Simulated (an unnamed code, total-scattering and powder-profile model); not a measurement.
# A powder scan of Sr2CuS2Br2

Simulated profile: kinematic lines, pseudo-Voigt shape with a Gaussian part from the instrument and a Lorentzian part 0.9λ/(D cos θ) + 4ε tan θ from the sample; no absorption or asymmetry.

Set-up: Cu Kα1+Kα2 X-rays, λ = 1.5406 Å (Kα1); 5° to 80° in steps of 0.013°; instrument width H² = U tan²θ + V tan θ + W with U = 0.00492, V = -0.00477, W = 0.00661 deg²; strongest peak 100000 counts, Poisson noise, background 2 % of it at low angle. The phase is pure Sr2CuS2Br2. A made-up structure: cell and coordinates come from a PBEsol relaxation of a made-up starting structure. Peaks picked from the smoothed scan:

```
2θ (°)  height  FWHM (°)
10.753     4.8     0.186
21.600     0.9     0.207
25.467     1.8     0.218
27.804    80.0     0.223
29.891    12.4     0.223
32.659    11.2     0.204
33.640   100.0     0.243
35.475    19.1     0.239
39.720    48.8     0.263
43.379     5.3     0.287
44.004     1.7     0.216
52.321     8.5     0.219
52.996    39.6     0.319
54.050     3.6     0.243
55.847     2.9     0.320
57.414    12.3     0.330
60.208     1.8     0.251
60.768     1.8     0.384
63.512     2.4     0.335
64.962     8.3     0.386
65.696     6.3     0.318
67.635     3.1     0.193
68.206     7.5     0.396
69.308     4.9     0.410
70.684     4.3     0.371
75.309     1.5     1.089
79.569     5.4     0.373
```

Picked widths are read at half the prominence, so those of peaks with close neighbours or at the end of the range are artefacts. Each line has a Kα2 partner, which isn't picked apart here.

Q: What cell do the peaks give, and how far can it be trusted?

On tetragonal axes (1/d² = (h² + k²)/a² + l²/c²) the peaks free of neighbours at other d are 10.753° = 002, 27.804° = 110, 29.891° = 112, 32.659° = 006, 33.640° = 105, 35.475° = 114, 39.720° = 200, 52.321° = 206, 52.996° = 215, 54.050° = 109, 55.847° = 0 0 10, 57.414° = 220, 63.512° = 1 1 10, 70.684° = 2 0 10, 79.569° = 2 1 11. Least squares on the picked positions gives a = 4.5353 Å, c = 16.4492 Å, r.m.s. 0.0091° in 2θ. The other picked peaks are weak, overlap or lie at the end of the range, and are left out of the fit. Where Kα1 and Kα2 aren't resolved the maximum lies above the Kα1 position, which biases the cell low.

The simulation used a = 4.5369 Å, c = 16.4511 Å in I4/mmm, with crystallites of 60 nm and microstrain 0.0005; 38 lines above 0.2 % of the strongest lie in the range and 27 maxima were picked. The fitted edges miss the true ones by up to 0.0019 Å.

All indices obey h+k+l=2n, so the lattice is body-centred (I). The space group sets no further condition on zones or rows. Absences alone leave I4, I-4, I4/m, I422, I4mm, I-4m2, I-42m and I4/mmm; intensities must choose among them.

Measured cost: 2.9 min on 4 threads of Arm Neoverse V1, shared host (unnamed code, cell relaxation, PBEsol, spin-polarised, Sr2CuS2Br2, 7 atoms, k-mesh 9×9×9, cutoff 420 eV).

[Logs are printed without paths, hosts, clocks, repeated set-up lines and the standing remarks that a program may print on its own settings, such as how far it seeks lower states.]

[A formula made up here can match a known compound.]
